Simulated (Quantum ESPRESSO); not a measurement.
# 1T-ZrS2, 2 layers, AA stacking: a series in biaxial strain, part 4 of 7

What law, if any, do the results for 1T-ZrS2, 2 layers, AA stacking follow against biaxial strain?

Quantum ESPRESSO 7.5; plane-wave DFT, PBE, GBRV ultrasoft pseudopotentials.

So far. Step 2 (Relaxing cell and ions of the reference):  The last row is no step: it is a fresh SCF in the final cell with a new plane-wave basis, +0 meV from the row before. Step 3 (Relaxing the ions, -4 %): The relaxation lowers the energy by 20 meV an atom.

## (6) Band structure, -4 %

Bands along a path place the edges.

The input, m0.bands.in:

```
&control
  prefix = 'm0.bands'
  outdir = './out'
  pseudo_dir = './pseudo'
  calculation = 'bands'
/
&system
  ibrav = 0
  nat = 6
  ntyp = 2
  ecutwfc = 40
  ecutrho = 200
  occupations = 'smearing'
  smearing = 'fd'
  degauss = 0.002
  nbnd = 30
/
&electrons
  conv_thr = 1e-07
  mixing_beta = 0.4
  electron_maxstep = 120
  mixing_mode = 'plain'
/
ATOMIC_SPECIES
  S   32.0600  s_pbe_v1.4.uspp.F.UPF
  Zr  91.2240  zr_pbe_v1.uspp.F.UPF
CELL_PARAMETERS angstrom
  3.49769101824000 0.00000000000000 0.00000000000000
  -1.74884550912000 3.02908927680000 0.00000000000000
  0.00000000000000 0.00000000000000 24.50160826000000
ATOMIC_POSITIONS crystal
  S   0.666666666700 0.333333333300 0.318499284300
  Zr  0.000000000000 0.000000000000 0.380820021300
  S   0.333333333300 0.666666666700 0.443006435300
  S   0.666666666700 0.333333333300 0.556993564700
  Zr  0.000000000000 0.000000000000 0.619179978700
  S   0.333333333300 0.666666666700 0.681500715700
K_POINTS crystal_b
4
  0.0000000000 0.0000000000 0.0000000000 12
  0.5000000000 0.0000000000 0.0000000000 12
  0.3333333333 0.3333333333 0.0000000000 12
  0.0000000000 0.0000000000 0.0000000000 1
```

Launch:

```console
cp -r out/m0.scf.save out/m0.bands.save
cp out/m0.scf.xml out/m0.bands.xml
OMP_NUM_THREADS=1 mpirun -n 4 pw.x -nk 4 -in m0.bands.in > m0.bands.out
```

The program printed:

```text
[banner, memory and clock lines left out]
Program PWSCF v.7.5 starts

          URL

     Atomic positions and unit cell read from directory:
     ./out/m0.bands.save/

     Message from routine setup:
     using ibrav=0 with symmetry is DISCOURAGED, use correct ibrav instead

     G-vector sticks info

     bravais-lattice index     =            0
     lattice parameter (alat)  =       6.6097  a.u.
     unit-cell volume          =    1751.8008 (a.u.)^3
     number of atoms/cell      =            6
     number of atomic types    =            2
     number of electrons       =        48.00
     number of Kohn-Sham states=           30
     kinetic-energy cutoff     =      40.0000  Ry
     charge density cutoff     =     200.0000  Ry
     Exchange-correlation= SLA  PW   PBE  PBE
                           (   1   4   3   4   0   0   0)

     celldm(1)=   6.609678  celldm(2)=   0.000000  celldm(3)=   0.000000
     celldm(4)=   0.000000  celldm(5)=   0.000000  celldm(6)=   0.000000

     crystal axes: (cart. coord. in units of alat)
               a(1) = (   1.000000   0.000000   0.000000 )
               a(2) = (  -0.500000   0.866025   0.000000 )
               a(3) = (   0.000000   0.000000   7.005081 )

     reciprocal axes: (cart. coord. in units 2 pi/alat)
               b(1) = (  1.000000  0.577350 -0.000000 )
               b(2) = (  0.000000  1.154701  0.000000 )
               b(3) = (  0.000000 -0.000000  0.142754 )

     PseudoPot. # 1 for S  read from file:
     ./pseudo/s_pbe_v1.4.uspp.F.UPF
     Pseudo is Ultrasoft + core correction, Zval =  6.0
     Generated by new atomic code, or converted to UPF format
     Using radial grid of  907 points,  6 beta functions with:
                l(1) =   0
                l(2) =   0
                l(3) =   1
                l(4) =   1
                l(5) =   2
                l(6) =   2
     Q(r) pseudized with  8 coefficients,  rinner =    1.300   1.300   1.300
                                                       1.300   1.300

     PseudoPot. # 2 for Zr read from file:
     ./pseudo/zr_pbe_v1.uspp.F.UPF
     Pseudo is Ultrasoft + core correction, Zval = 12.0
     Generated by new atomic code, or converted to UPF format
     Using radial grid of  887 points,  6 beta functions with:
                l(1) =   0
                l(2) =   0
                l(3) =   1
                l(4) =   1
                l(5) =   2
                l(6) =   2
     Q(r) pseudized with  6 coefficients,  rinner =    1.200   1.200   1.200
                                                       1.200   1.200

     atomic species   valence    mass     pseudopotential
     S                 6.00    32.06000     S ( 1.00)
     Zr               12.00    91.22400     Zr( 1.00)

     12 Sym. Ops., with inversion, found

   Cartesian axes

     site n.     atom                  positions (alat units)
         1        S      tau(   1) = (   0.5000000   0.2886751   2.2311132  )
         2        Zr     tau(   2) = (   0.0000000   0.0000000   2.6676750  )
         3        S      tau(   3) = (  -0.0000000   0.5773503   3.1032959  )
         4        S      tau(   4) = (   0.5000000   0.2886751   3.9017849  )
         5        Zr     tau(   5) = (   0.0000000   0.0000000   4.3374058  )
         6        S      tau(   6) = (  -0.0000000   0.5773503   4.7739676  )

     number of k points=    37  Fermi-Dirac smearing, width (Ry)=  0.0020
                       cart. coord. in units 2pi/alat
        k(    1) = (   0.0000000   0.0000000   0.0000000), wk =   0.0540541
        k(    2) = (   0.0416667   0.0240563   0.0000000), wk =   0.0540541
        k(    3) = (   0.0833333   0.0481125   0.0000000), wk =   0.0540541
        k(    4) = (   0.1250000   0.0721688   0.0000000), wk =   0.0540541
        k(    5) = (   0.1666667   0.0962250   0.0000000), wk =   0.0540541
        k(    6) = (   0.2083333   0.1202813   0.0000000), wk =   0.0540541
        k(    7) = (   0.2500000   0.1443376   0.0000000), wk =   0.0540541
        k(    8) = (   0.2916667   0.1683938   0.0000000), wk =   0.0540541
        k(    9) = (   0.3333333   0.1924501   0.0000000), wk =   0.0540541
        k(   10) = (   0.3750000   0.2165064   0.0000000), wk =   0.0540541
        k(   11) = (   0.4166667   0.2405626   0.0000000), wk =   0.0540541
        k(   12) = (   0.4583333   0.2646189   0.0000000), wk =   0.0540541
        k(   13) = (   0.5000000   0.2886751   0.0000000), wk =   0.0540541
        k(   14) = (   0.4861111   0.3127314   0.0000000), wk =   0.0540541
        k(   15) = (   0.4722222   0.3367877   0.0000000), wk =   0.0540541
        k(   16) = (   0.4583333   0.3608439   0.0000000), wk =   0.0540541
        k(   17) = (   0.4444444   0.3849002   0.0000000), wk =   0.0540541
        k(   18) = (   0.4305556   0.4089564   0.0000000), wk =   0.0540541
        k(   19) = (   0.4166667   0.4330127   0.0000000), wk =   0.0540541
        k(   20) = (   0.4027778   0.4570690   0.0000000), wk =   0.0540541
        k(   21) = (   0.3888889   0.4811252   0.0000000), wk =   0.0540541
        k(   22) = (   0.3750000   0.5051815   0.0000000), wk =   0.0540541
        k(   23) = (   0.3611111   0.5292377   0.0000000), wk =   0.0540541
        k(   24) = (   0.3472222   0.5532940   0.0000000), wk =   0.0540541
        k(   25) = (   0.3333333   0.5773503   0.0000000), wk =   0.0540541
        k(   26) = (   0.3055556   0.5292377   0.0000000), wk =   0.0540541
        k(   27) = (   0.2777778   0.4811252   0.0000000), wk =   0.0540541
        k(   28) = (   0.2500000   0.4330127   0.0000000), wk =   0.0540541
        k(   29) = (   0.2222222   0.3849002   0.0000000), wk =   0.0540541
        k(   30) = (   0.1944444   0.3367877   0.0000000), wk =   0.0540541
        k(   31) = (   0.1666667   0.2886751   0.0000000), wk =   0.0540541
        k(   32) = (   0.1388889   0.2405626   0.0000000), wk =   0.0540541
        k(   33) = (   0.1111111   0.1924501   0.0000000), wk =   0.0540541
        k(   34) = (   0.0833333   0.1443376   0.0000000), wk =   0.0540541
        k(   35) = (   0.0555556   0.0962250   0.0000000), wk =   0.0540541
        k(   36) = (   0.0277778   0.0481125   0.0000000), wk =   0.0540541
        k(   37) = (   0.0000000   0.0000000   0.0000000), wk =   0.0540541

     Dense  grid:    83711 G-vectors     FFT dimensions: (  30,  30, 216)

     Smooth grid:    59737 G-vectors     FFT dimensions: (  27,  27, 192)

     The potential is recalculated from file :
     ./out/m0.bands.save/charge-density

     negative rho (up, down):  1.250E-01 0.000E+00
     Starting wfcs are   42 randomized atomic wfcs

     Band Structure Calculation
     Davidson diagonalization with overlap

[...]
-1.9520  -1.8576  -1.7955  -1.6702  -0.9808  -0.3629  -0.2406  -0.0463
     1.3947   1.5668   4.6141   4.6208   5.0996   5.1174

          k = 0.4722 0.3368 0.0000 (  7476 PWs)   bands (ev):

   -47.9242 -47.9242 -26.2663 -26.2662 -25.9821 -25.9819 -25.9573 -25.9573
   -11.1390 -11.0583 -10.4826 -10.4032  -3.9437  -3.9160  -2.6617  -2.3679
    -1.9426  -1.8684  -1.7874  -1.6427  -0.9520  -0.4128  -0.3572  -0.1943
     1.5140   1.6954   4.5740   4.5856   5.0554   5.0760

          k = 0.4583 0.3608 0.0000 (  7462 PWs)   bands (ev):

   -47.9238 -47.9238 -26.2612 -26.2611 -25.9813 -25.9811 -25.9672 -25.9672
   -11.1159 -11.0367 -10.4907 -10.4156  -3.8928  -3.8704  -2.6799  -2.4271
    -1.9259  -1.8694  -1.7727  -1.6118  -0.9128  -0.6167  -0.3993  -0.3938
     1.6756   1.8720   4.5190   4.5361   4.9833   5.0082

          k = 0.4444 0.3849 0.0000 (  7476 PWs)   bands (ev):

   -47.9234 -47.9234 -26.2542 -26.2541 -25.9807 -25.9806 -25.9802 -25.9800
   -11.0846 -11.0075 -10.5019 -10.4327  -3.8227  -3.8076  -2.7047  -2.4996
    -1.9012  -1.8575  -1.7506  -1.5819  -0.8740  -0.8641  -0.6327  -0.4361
     1.8588   2.0721   4.4569   4.4813   4.8856   4.9161

          k = 0.4306 0.4090 0.0000 (  7462 PWs)   bands (ev):

   -47.9229 -47.9229 -26.2453 -26.2452 -25.9971 -25.9971 -25.9789 -25.9788
   -11.0460 -10.9718 -10.5159 -10.4541  -3.7346  -3.7286  -2.7346  -2.5768
    -1.8699  -1.8369  -1.7206  -1.5534  -1.1253  -0.8993  -0.8205  -0.4962
     2.0538   2.2817   4.3897   4.4277   4.7656   4.8027

          k = 0.4167 0.4330 0.0000 (  7468 PWs)   bands (ev):

   -47.9223 -47.9223 -26.2346 -26.2345 -26.0160 -26.0160 -25.9775 -25.9774
   -11.0015 -10.9311 -10.5326 -10.4796  -3.6348  -3.6304  -2.7668  -2.6513
    -1.8400  -1.8185  -1.6829  -1.5257  -1.3802  -1.1254  -0.8139  -0.5762
     2.2572   2.4944   4.3148   4.3773   4.6279   4.6722

          k = 0.4028 0.4571 0.0000 (  7464 PWs)   bands (ev):

   -47.9218 -47.9218 -26.2224 -26.2223 -26.0368 -26.0367 -25.9761 -25.9759
   -10.9526 -10.8871 -10.5515 -10.5085  -3.5276  -3.5120  -2.7985  -2.7177
    -1.8555  -1.8281  -1.6382  -1.5776  -1.4986  -1.3242  -0.8133  -0.6753
     2.4685   2.7073   4.2291   4.3259   4.4790   4.5292

          k = 0.3889 0.4811 0.0000 (  7464 PWs)   bands (ev):

   -47.9212 -47.9212 -26.2087 -26.2086 -26.0586 -26.0586 -25.9747 -25.9745
   -10.9012 -10.8419 -10.5721 -10.5401  -3.4088  -3.3827  -2.8268  -2.7718
    -2.0133  -1.9151  -1.6167  -1.5870  -1.4730  -1.4318  -0.8293  -0.7908
     2.6886   2.9193   4.1324   4.2547   4.3373   4.3795

          k = 0.3750 0.5052 0.0000 (  7476 PWs)   bands (ev):

   -47.9207 -47.9207 -26.1937 -26.1936 -26.0809 -26.0808 -25.9734 -25.9732
   -10.8497 -10.7981 -10.5937 -10.5735  -3.2810  -3.2471  -2.8492  -2.8100
    -2.2337  -2.0815  -1.5736  -1.5316  -1.4511  -1.4416  -0.9186  -0.8587
     2.9181   3.1285   4.0276   4.1207   4.2303   4.2458

          k = 0.3611 0.5292 0.0000 (  7476 PWs)   bands (ev):

   -47.9203 -47.9203 -26.1776 -26.1775 -26.1028 -26.1028 -25.9724 -25.9722
   -10.8009 -10.7593 -10.6150 -10.6065  -3.1483  -3.1156  -2.8628  -2.8266
    -2.4491  -2.2694  -1.5163  -1.4707  -1.4267  -1.4163  -1.0536  -0.8942
     3.1571   3.3291   3.9187   3.9595   4.0929   4.1712

          k = 0.3472 0.5533 0.0000 (  7482 PWs)   bands (ev):

   -47.9200 -47.9200 -26.1605 -26.1605 -26.1237 -26.1236 -25.9717 -25.9715
   -10.7592 -10.7329 -10.6337 -10.6335  -3.0248  -3.0133  -2.8583  -2.8106
    -2.6411  -2.4344  -1.4658  -1.4197  -1.4001  -1.3737  -1.1896  -0.9247
     3.4036   3.4992   3.7998   3.8081   3.9948   4.0914

          k = 0.3333 0.5774 0.0000 (  7470 PWs)   bands (ev):

   -47.9199 -47.9199 -26.1431 -26.1431 -26.1424 -26.1424 -25.9715 -25.9713
   -10.7326 -10.7326 -10.6429 -10.6429  -2.9725  -2.9725  -2.7967  -2.7832
    -2.7832  -2.5128  -1.4319  -1.4319  -1.3324  -1.3324  -1.3062  -0.9371
     3.5717   3.6076   3.6971   3.6971   4.0060   4.0060

          k = 0.3056 0.5292 0.0000 (  7477 PWs)   bands (ev):

   -47.9204 -47.9204 -26.1734 -26.1733 -26.1059 -26.1059 -25.9726 -25.9724
   -10.7924 -10.7415 -10.6319 -10.6246  -3.1246  -3.0626  -2.8684  -2.8039
    -2.5093  -2.3022  -1.5514  -1.5162  -1.4155  -1.2759  -1.1271  -0.8857
     3.3667   3.4142   3.5082   3.8279   4.1803   4.3262

          k = 0.2778 0.4811 0.0000 (  7453 PWs)   bands (ev):

   -47.9219 -47.9218 -26.1905 -26.1904 -26.0687 -26.0686 -25.9763 -25.9761
   -10.8675 -10.7752 -10.6546 -10.6248  -3.2401  -3.1863  -2.8796  -2.7439
    -2.2186  -1.9934  -1.6817  -1.6166  -1.4824  -1.2733  -0.9137  -0.7583
     3.1589   3.1919   3.3501   3.6564   4.6287   4.6624

          k = 0.2500 0.4330 0.0000 (  7489 PWs)   bands (ev):

   -47.9244 -47.9244 -26.1915 -26.1915 -26.0328 -26.0327 -25.9824 -25.9822
   -10.9463 -10.8041 -10.7252 -10.6792  -3.2278  -3.1932  -2.9075  -2.6797
    -1.9982  -1.7291  -1.7007  -1.6342  -1.5623  -1.3271  -0.6852  -0.5850
     2.9860   3.0063   3.2047   3.5014   4.8638   4.8860

          k = 0.2222 0.3849 0.0000 (  7475 PWs)   bands (ev):

   -47.9281 -47.9281 -26.1758 -26.1757 -26.0045 -26.0044 -25.9858 -25.9857
   -11.0422 -10.8299 -10.8235 -10.7835  -3.1440  -3.0658  -2.8865  -2.6528
    -2.0421  -1.6490  -1.6133  -1.5069  -1.4603  -1.3312  -0.4564  -0.3795
     2.8085   2.8899   3.0729   3.3646   4.9026   4.9069

          k = 0.1944 0.3368 0.0000 (  7505 PWs)   bands (ev):

   -47.9327 -47.9327 -26.1444 -26.1443 -26.0084 -26.0081 -25.9627 -25.9627
   -11.1837 -10.9596 -10.9074 -10.8201  -3.1345  -2.8262  -2.6584  -2.6467
    -2.2733  -1.7699  -1.4439  -1.3086  -1.2452  -1.1946  -0.2509  -0.1552
     2.6774   2.8014   2.9684   3.2388   4.7600   4.7995

          k = 0.1667 0.2887 0.0000 (  7477 PWs)   bands (ev):

   -47.9379 -47.9379 -26.1000 -26.1000 -26.0216 -26.0213 -25.9357 -25.9357
   -11.3707 -11.1490 -10.9595 -10.8175  -3.1635  -2.6882  -2.5159  -2.4644
    -2.2802  -1.9415  -1.3138  -1.1286  -0.9655  -0.9583  -0.1017   0.0663
     2.6073   2.7480   2.9052   3.1202   4.4416   4.5987

          k = 0.1389 0.2406 0.0000 (  7473 PWs)   bands (ev):

   -47.9434 -47.9434 -26.0473 -26.0472 -26.0361 -26.0358 -25.9123 -25.9123
   -11.5748 -11.3503 -10.9911 -10.8066  -3.2369  -2.6963  -2.6520  -2.2640
    -1.9248  -1.8826  -1.1916  -1.0408  -0.6145  -0.6030  -0.0431   0.2506
     2.5938   2.7332   2.8781   3.0119   4.0685   4.3131

          k = 0.1111 0.1925 0.0000 (  7509 PWs)   bands (ev):

   -47.9487 -47.9487 -26.0505 -26.0500 -25.9917 -25.9917 -25.8931 -25.8931
   -11.7710 -11.5436 -11.0113 -10.7921  -3.3971  -2.7767  -2.6079  -2.2374
    -1.7062  -1.6638  -0.8828  -0.8368  -0.2523  -0.2074  -0.0856   0.3603
     2.6144   2.7417   2.8456   2.9094   3.7018   4.0040

          k = 0.0833 0.1443 0.0000 (  7527 PWs)   bands (ev):

   -47.9534 -47.9534 -26.0632 -26.0627 -25.9396 -25.9396 -25.8782 -25.8782
   -11.9415 -11.7123 -11.0246 -10.7773  -3.5851  -2.9169  -2.4255  -2.1261
    -1.6504  -1.6427  -0.4135  -0.3910  -0.2476   0.1450   0.1804   0.3807
     2.6420   2.7382   2.7603   2.7969   3.3608   3.7100

          k = 0.0556 0.0962 0.0000 (  7545 PWs)   bands (ev):

   -47.9571 -47.9571 -26.0732 -26.0727 -25.8970 -25.8970 -25.8677 -25.8677
   -12.0728 -11.8428 -11.0332 -10.7650  -3.7430  -3.0506  -2.1636  -1.9616
    -1.6933  -1.6686  -0.5388   0.0758   0.2114   0.3170   0.4760   0.5541
     2.6320   2.6484   2.6543   2.6947   3.0581   3.4568

          k = 0.0278 0.0481 0.0000 (  7549 PWs)   bands (ev):

   -47.9594 -47.9594 -26.0796 -26.0790 -25.8691 -25.8691 -25.8615 -25.8615
   -12.1555 -11.9252 -11.0381 -10.7569  -3.8451  -3.1410  -1.8784  -1.8112
    -1.7326  -1.7033  -0.8215   0.1542   0.6013   0.6743   0.7271   0.8054
     2.5179   2.5408   2.5642   2.5794   2.8614   3.2914

          k = 0.0000 0.0000 0.0000 (  7557 PWs)   bands (ev):

   -47.9602 -47.9602 -26.0818 -26.0812 -25.8594 -25.8594 -25.8594 -25.8594
   -12.1837 -11.9534 -11.0397 -10.7541  -3.8803  -3.1726  -1.7478  -1.7478
    -1.7177  -1.7177  -0.9828   0.1131   0.7988   0.7988   0.8988   0.8988
     2.4728   2.4728   2.4954   2.4954   2.8178   3.2393

     XML data file, pseudopotentials, collected wavefunctions

                                        0.00s GPU  (     368 calls)
```

It took 44 s on 4 MPI ranks of Arm Neoverse V1, shared host; peak memory 0.42 GiB; 2.9 min of CPU time.

Band numbers count within the set of bands kept for display. Electronic bands along the path, in eV, zero at the highest filled level of the SCF mesh; v1 is the highest filled band, c1 the lowest empty one:

```csv
point,v4,v3,v2,v1,c1,c2,c3,c4
Γ,-0.10,-0.10,0.00,0.00,1.57,1.57,1.60,1.60
halfway,-1.14,-1.03,-0.89,-0.73,1.04,1.14,2.82,2.84
M,-1.89,-1.26,-1.08,-0.89,0.45,0.62,3.73,3.73
halfway,-2.28,-2.02,-1.71,-1.47,1.36,1.60,3.42,3.48
K,-2.23,-2.23,-2.21,-1.84,2.67,2.71,2.80,2.80
halfway,-1.86,-1.86,-1.00,-0.83,1.71,1.85,2.01,2.22
Γ,-0.10,-0.10,0.00,0.00,1.57,1.57,1.60,1.60
```

Along this path the valence top lies at Γ and the conduction bottom at M.

[end of part 4 of 7]

[Logs are printed without paths, hosts, clocks, repeated set-up lines and the standing remarks that a program may print on its own settings, such as how far it seeks lower states.]

[Hosts, paths, dates, database ids (printed as entryN), source tags and the programs' standing remarks are cut or masked in the printed files.]

[Maps of the electrostatic potential energy from the unnamed code leave out the sawtooth potential of an applied field or a dipole correction, so their vacuum need not be flat; planar profiles and work functions include it.]
